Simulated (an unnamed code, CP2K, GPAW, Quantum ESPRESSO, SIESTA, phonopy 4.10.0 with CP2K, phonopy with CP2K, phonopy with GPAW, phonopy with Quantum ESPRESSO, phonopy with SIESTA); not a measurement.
# KSrCl3 (Pm-3m): modes at Γ in several programs, part 4 of 4

Is this structure of KSrCl3 (Pm-3m) stable at the zone centre, and do the programs agree?

unnamed code; DFT PBEsol, scalar-relativistic, plane waves, PAW (first level; the others are named where they enter).

So far, highest optical zone-centre mode (no LO-TO term) (cm⁻¹): step 6 (linear response in the unnamed code, PBEsol) 250; step 8 (force constants by phonopy, Quantum ESPRESSO PBEsol) 250; step 12 (from forces to phonons, GPAW LDA (own cell)) 278; step 16 (from forces to phonons, SIESTA PBEsol DZP (own cell)) 278.

The structure was built from a prototype and need not be the compound's stable phase.

### Step 18. Forces on displaced atoms, CP2K GFN1-xTB

Extended tight binding keeps a minimal basis and fitted matrix elements, to save cost against DFT; its parameters were fitted to molecules.

This step: GFN1-xTB tight binding, periodic (CP2K 2026.2).

File forces.py:

```python
import os
import numpy as np
from ase.io import read, write
from ase.calculators.cp2k import CP2K
from glob import glob

INP = '''&FORCE_EVAL
 &DFT
  &QS
   METHOD xTB
   EPS_DEFAULT 1E-12
   &XTB
    GFN_TYPE 1
    DO_EWALD T
    CHECK_ATOMIC_CHARGES F
   &END
  &END
  &POISSON
   &EWALD
    EWALD_TYPE SPME
    ALPHA 1.0
    GMAX 75
   &END
  &END
  &KPOINTS
   SCHEME MONKHORST-PACK 4 4 4
   GAMMA_CENTERED T
  &END
  &SCF
   EPS_SCF 1E-6
   SCF_GUESS ATOMIC
   ADDED_MOS 10
   &DIAGONALIZATION
   &END
   &MIXING
    METHOD BROYDEN_MIXING
    ALPHA 0.2
    NBUFFER 10
   &END
   &SMEAR
    METHOD FERMI_DIRAC
    ELECTRONIC_TEMPERATURE 300
   &END
  &END
 &END
&END'''

def calculator(label):
    return CP2K(command='mpirun -n 2 cp2k.psmp -s', label=label, xc=None, basis_set=None, basis_set_file=None, potential_file=None,
                pseudo_potential=None, cutoff=None, max_scf=200, poisson_solver=None, stress_tensor=False, print_level='MEDIUM', inp=INP)

forces = []
for name in sorted(glob('POSCAR-*')):
    atoms = read(name, format='vasp')
    atoms.calc = calculator(name.replace('POSCAR', 'disp'))
    forces.append(atoms.get_forces())
    print(name, 'energy', round(atoms.get_potential_energy(), 6), 'eV  largest force', round(float(abs(forces[-1]).max()), 5), 'eV/A', flush=True)
    atoms.calc.close()
np.save('forces.npy', np.array(forces))
```

File POSCAR:

```
K  Sr Cl
 1.0000000000000000
     5.5843967302675024    0.0000000000000000    0.0000000000000000
     0.0000000000000000    5.5843967302675024    0.0000000000000000
     0.0000000000000000    0.0000000000000000    5.5843967302675024
 K   Sr  Cl 
   1   1   3
Direct
  0.0000000000000000  0.0000000000000000 -0.0000000000000000
  0.5000000000000000  0.5000000000000000  0.5000000000000000
  0.5000000000000000  0.5000000000000000  0.0000000000000000
  0.5000000000000000 -0.0000000000000000  0.5000000000000000
 -0.0000000000000000  0.5000000000000000  0.5000000000000000
```

File displace.py:

```python
import phonopy
from phonopy.interface.calculator import read_crystal_structure, write_supercells_with_displacements

cell, info = read_crystal_structure('POSCAR', interface_mode='vasp')
ph = phonopy.Phonopy(cell, supercell_matrix=[1, 1, 1], primitive_matrix='P')
ph.generate_displacements(distance=0.03)
write_supercells_with_displacements('vasp', ph.supercell, ph.supercells_with_displacements)
ph.save('phonopy_disp.yaml')
print(len(ph.supercells_with_displacements), 'displaced supercells of', len(ph.supercell), 'atoms')
```

Started as:

```bash
$ python displace.py
$ python forces.py
```

Output:

```text
POSCAR-001 energy -382.338638 eV  largest force 0.0147 eV/A
POSCAR-002 energy -382.337897 eV  largest force 0.05608 eV/A
POSCAR-003 energy -382.337779 eV  largest force 0.06506 eV/A
```

Hardware: 2 MPI ranks of Arm Neoverse V1, shared host.

Worked out from the results:

- net force left over, by displaced cell: 0, 0, 0 eV/Å

The largest force components lie between 0.015 and 0.065 eV/Å.

### Step 19. From forces to phonons, CP2K GFN1-xTB

File phonons.py:

```python
import numpy as np
import phonopy

ph = phonopy.load('phonopy_disp.yaml', produce_fc=False, is_nac=False)
f = np.load('forces.npy')
ph.forces = f - f.mean(axis=1, keepdims=True)
ph.produce_force_constants()
ph.symmetrize_force_constants()
ph.run_qpoints([[0, 0, 0]])
print('THz', np.round(ph.qpoints.frequencies[0], 3))
ph.set_irreps([0, 0, 0], degeneracy_tolerance=0.05)
ph.show_irreps()
```

Started as:

```bash
$ python phonons.py
```

Output:

```text
THz [-2.065 -2.065 -2.065 -0.729 -0.729 -0.729 -0.     0.     0.     0.402
  0.402  0.402  5.049  5.049  5.049]

-------------------------------
  Irreducible representations
-------------------------------
q-point: [0. 0. 0.]
Point group: m-3m
Point group at q-point: m-3m

Original rotation matrices:

     1         2         3         4         5         6
 --------  --------  --------  --------  --------  --------
  1  0  0  -1  0  0   0 -1  0   0  1  0  -1  0  0   1  0  0
  0  1  0   0 -1  0   1  0  0  -1  0  0   0 -1  0   0  1  0
  0  0  1   0  0 -1   0  0  1   0  0 -1   0  0  1   0  0 -1

     7         8         9        10        11        12
 --------  --------  --------  --------  --------  --------
[...]
13        14        15        16        17        18
 --------  --------  --------  --------  --------  --------
[...]
37        38        39        40        41        42
[...]
43        44        45        46        47        48
[...]
Transformation matrix:

 1.000  0.000  0.000
 0.000  1.000  0.000
[...]
C2        sgd       C3        S6        C4        S4
[...]
C3        S6        C2        sgd       C3        S6
[...]
C4        S4        C3        S6        C4        S4
[...]
C3        S6        C2        sgd       C3        S6
 --------  --------  --------  --------  --------  --------
[...]
C2        sgd       C3        S6        C4        S4
 --------  --------  --------  --------  --------  --------
[...]
0  0 -1   0  0  1   0  0 -1   0  0  1   0  0 -1   0  0  1
  0 -1  0   0  1  0  -1  0  0   1  0  0   0  1  0   0 -1  0

Character table:

  1 (  -2.065): T1u
    ( 3,   0.0) ( 3, 180.0) ( 1,   0.0) ( 1, 180.0) ( 1, 180.0) ( 1,   0.0)
    ( 1,   0.0) ( 1, 180.0) ( 1, 180.0) ( 1,   0.0) ( 1, 180.0) ( 1,   0.0)
    ( 1, 180.0) ( 1,   0.0) ( 1, 180.0) ( 1,   0.0) ( 0,   0.0) ( 0,   0.0)
[...]
4 (  -0.729): T2u
[...]
7 (  -0.000): T1u
[...]
10 (   0.402): T1u
[...]
13 (   5.049): T1u
[...]
( 0,   0.0) ( 0,   0.0) ( 1, 180.0) ( 1,   0.0) ( 0,   0.0) ( 0,   0.0)
    ( 1, 180.0) ( 1,   0.0) ( 0,   0.0) ( 0,   0.0) ( 1,   0.0) ( 1, 180.0)
```

Worked out from the results:

```
highest optical zone-centre mode (no LO-TO term) : 168.4 cm⁻¹
lowest optical zone-centre mode                  : -68.87 cm⁻¹
```

No LO-TO term; unit eigenvectors of the mass-weighted matrix. Modes at Γ, with each element's share of the kinetic energy (negative means imaginary):

```csv
mode,frequency (cm⁻¹),symmetry,K %,Sr %,Cl %
1,-68.9,T1u,75,1,24
2,-68.9,T1u,75,1,24
3,-68.9,T1u,75,1,24
4,-24.3,T2u,0,0,100
5,-24.3,T2u,0,0,100
6,-24.3,T2u,0,0,100
7,0.0,T1u,17,38,46
8,0.0,T1u,17,38,46
9,0.0,T1u,17,38,46
10,13.4,T1u,8,49,43
11,13.4,T1u,8,49,43
12,13.4,T1u,7,49,43
13,168.4,T1u,0,12,87
14,168.4,T1u,0,12,87
15,168.4,T1u,0,12,87
```

Displacements in mode 2 (-68.9 cm⁻¹), the largest set to 1:
```
K1   1.00  0.15  0.08
Sr2 -0.07 -0.01 -0.01
Cl3 -0.41 -0.06 -0.01
Cl4 -0.41 -0.01 -0.03
Cl5 -0.09 -0.06 -0.03
```

Displacements in mode 14 (168.4 cm⁻¹), the largest set to 1:
```
K1   0.00 -0.03 -0.07
Sr2  0.00 -0.11 -0.24
Cl3  0.00 -0.07  1.00
Cl4  0.00  0.45 -0.16
Cl5  0.00 -0.07 -0.16
```

The highest optical mode goes from 250 cm⁻¹ in the first level to 168 cm⁻¹ in the same cell, which was relaxed with PBEsol and not with GFN1-xTB.

### Step 20. The two compared: unnamed-code PBEsol and CP2K GFN1-xTB

Numbers from this step:

```yaml
root_mean_square_difference: 51.69 cm⁻¹
largest_difference: 81.7 cm⁻¹
```

Optical modes, paired by symmetry label. Frequencies side by side, by row:

```csv
q (reciprocal lattice),mode,unnamed-code PBEsol (cm⁻¹),CP2K GFN1-xTB (cm⁻¹)
0 0 0,1,-65.8,-68.9
0 0 0,2,-65.8,-68.9
0 0 0,3,-65.8,-68.9
0 0 0,4,-33.5,-24.3
0 0 0,5,-33.5,-24.3
0 0 0,6,-33.5,-24.3
0 0 0,10,76,13.4
0 0 0,11,76,13.4
0 0 0,12,76,13.4
0 0 0,13,250.1,168.4
0 0 0,14,250.1,168.4
0 0 0,15,250.1,168.4
```

The largest difference on the solved modes is 81.7 cm⁻¹, 33 % of the first level's highest frequency, on a mode that goes from 250 to 168 cm⁻¹.

### Step 21. All levels side by side

Results are set side by side.

Optical modes at the zone centre, no LO-TO term. Levels:

```csv
level,volume (Å³/atom),highest (cm⁻¹),median (cm⁻¹),lowest optical (cm⁻¹),imaginary modes,CPU time (s)
unnamed-code PBEsol,34.83,250.1,21.2,-65.8,6,115.1
Quantum ESPRESSO PBEsol PseudoDojo 66,34.83,250.2,21.3,-65.9,6,-
GPAW LDA 600 (own cell),33.16,278,10.6,-75.1,6,-
SIESTA PBEsol DZP (own cell),37.96,278.4,13.2,-70.9,6,-
CP2K GFN1-xTB,34.83,168.4,-5.5,-68.9,6,-
```

The highest mode spans 168.4 to 278.4 cm⁻¹ over the rows.

### Step 22. Summary of results

| Property | Result |
| --- | --- |
| space group after relaxation | Pm-3m |
| volume per atom | 34.8 Å³ |
| gap on the k-mesh | 4.46 eV |
| highest and lowest optical mode, unnamed-code PBEsol | 250 and -66 cm⁻¹ |
| highest and lowest optical mode, Quantum ESPRESSO PBEsol PseudoDojo 66 | 250 and -66 cm⁻¹ |
| highest and lowest optical mode, GPAW LDA 600 (own cell) | 278 and -75 cm⁻¹ |
| highest and lowest optical mode, SIESTA PBEsol DZP (own cell) | 278 and -71 cm⁻¹ |
| highest and lowest optical mode, CP2K GFN1-xTB | 168 and -69 cm⁻¹ |
| highest optical zone-centre mode (no LO-TO term) (first level) | 250.1 cm⁻¹ |

In words: With unnamed-code PBEsol the optical modes of KSrCl3 at the zone centre run from 66i to 250 cm⁻¹, so the structure is a saddle point at this level. Without the LO-TO term the highest polar mode is the transverse one. In the first level's cell, Quantum ESPRESSO PBEsol PseudoDojo 66 misses unnamed-code PBEsol by 0.032 %, and CP2K GFN1-xTB, the farthest, misses it by 21 % of its highest frequency (root mean square). Each in its own relaxed cell, SIESTA PBEsol DZP misses unnamed-code PBEsol by 6.4 %, and GPAW LDA 600, the farthest, misses it by 6.7 % of its highest frequency (root mean square). Of the further levels GPAW LDA 600 (own cell) and SIESTA PBEsol DZP (own cell) stand closest, 1.3 % apart by the same measure, nearer to each other than either is to the first; both take finite shifts, while the first is linear response. Imaginary modes count as negative numbers here; near zero a small change of the force constants moves a frequency far, so these shares overstate differences in soft modes and another measure could rank the levels otherwise. Where modes are paired by rank, a crossing of modes can hide larger changes than these shares show. Every level has imaginary modes at the zone centre, so this structure is a saddle point. No LO-TO term was added to the displaced-cell results, so polar modes near Γ lack their splitting. Fitted and semiempirical models are trusted only near the systems that they were fitted to. These are harmonic frequencies at zero temperature: anharmonic shifts and linewidths and thermal expansion are left out. The structure is a hypothetical one, built on a prototype.

[Host names and launcher messages were left out of these logs when they were recorded.]

[Logs are printed without paths, hosts, clocks, repeated set-up lines and the standing remarks that a program may print on its own settings, such as how far it seeks lower states.]

[Hosts, paths, dates, database ids (printed as entryN), source tags and the programs' standing remarks are cut or masked in the printed files.]

[This study's Quantum ESPRESSO runs used version 7.5.]
